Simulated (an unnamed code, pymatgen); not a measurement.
**Indexing a powder pattern**

A single-phase powder gives the lines below with X-rays of λ = 0.7293 Å. It contains Cd, Ru, Ge and Si. Its calculated density is 6.91 g/cm³.

Simulated with pymatgen: kinematic powder X-ray diffraction, neutral independent atoms without anomalous dispersion, Lorentz-polarisation factor of an unpolarised beam without monochromator; no thermal factor. Listed are lines of intensity 0.1 or more between 2° and 35°.

| 2θ (°) | I |
| --- | --- |
| 7.353 | 45.7 |
| 11.602 | 3.1 |
| 14.736 | 3.6 |
| 15.582 | 74.0 |
| 15.609 | 100.0 |
| 17.249 | 83.2 |
| 21.510 | 30.5 |
| 21.529 | 75.0 |
| 22.105 | 62.6 |
| 22.181 | 3.9 |
| 23.325 | 10.6 |
| 25.033 | 0.9 |
| 26.671 | 2.8 |
| 27.175 | 41.7 |
| 27.222 | 1.6 |
| 28.250 | 8.7 |
| 29.723 | 5.1 |
| 31.049 | 49.5 |
| 31.462 | 21.5 |
| 31.517 | 5.4 |
| 32.353 | 3.8 |
| 33.638 | 0.2 |
| 33.728 | 8.4 |
| 34.906 | 1.2 |

Q: What are the crystal system, the lattice parameters and the possible space groups?

A cell with tetragonal axes accounts for every line: 1/d² = (h² + k²)/a² + l²/c². Least squares over the listed lines gives 1/a² = 0.069100 and 1/c² = 0.007730 Å⁻².

```
2θ (°)  1/d² obs  hkl  1/d² calc
 7.353   0.03092  002    0.03092
11.602   0.07683  101    0.07683
14.736   0.12368  004    0.12368
15.582   0.13820  110    0.13820
15.609   0.13868  103    0.13867
17.249   0.16912  112    0.16912
21.510   0.26189  114    0.26188
21.529   0.26235  105    0.26235
22.105   0.27639  200    0.27640
22.181   0.27827  006    0.27828
23.325   0.30731  202    0.30732
25.033   0.35322  211    0.35323
26.671   0.40010  204    0.40008
27.175   0.41507  213    0.41507
27.222   0.41648  116    0.41648
28.250   0.44788  107    0.44787
29.723   0.49473  008    0.49473
31.049   0.53875  215    0.53875
```

(The table shows the first 18 lines; the rest index alike.) Cell: a = 3.8042 Å, c = 11.3739 Å; volume 164.6 Å³.

All indices obey h+k+l=2n, so the lattice is body-centred (I). The space group sets no further condition on zones or rows. Absences alone leave I4, I-4, I4/m, I422, I4mm, I-4m2, I-42m and I4/mmm; intensities must choose among them.

The cell's mass is ρV/1.6605 = 685 u, which 2 × CdSi2GeRu (342.29 u each) matches.

Structure used (CdSi2GeRu, I4mm (no. 107)):

```csv
site,atom,x,y,z
2a,Cd,0,0,0.0406
2a,Ru,1/2,1/2,0.1254
2a,Ge,0,0,0.4017
4b,Si,0,1/2,0.2515
```

A made-up structure: cell and coordinates come from a PBEsol relaxation of a made-up starting structure.

Measured cost of the runs behind these results (CdSi2GeRu), all on 4 threads of Arm Neoverse V1, shared host:

| program | run | level | atoms | k-mesh | cutoff | wall time |
| --- | --- | --- | --- | --- | --- | --- |
| pymatgen | X-ray powder pattern | – | – | – | – | 1.2 s |
| unnamed code | cell relaxation | PBEsol | 5 | 9×9×9 | 420 eV | 66 s |

[Logs are printed without paths, hosts, clocks, repeated set-up lines and the standing remarks that a program may print on its own settings, such as how far it seeks lower states.]

[A formula made up here can match a known compound.]
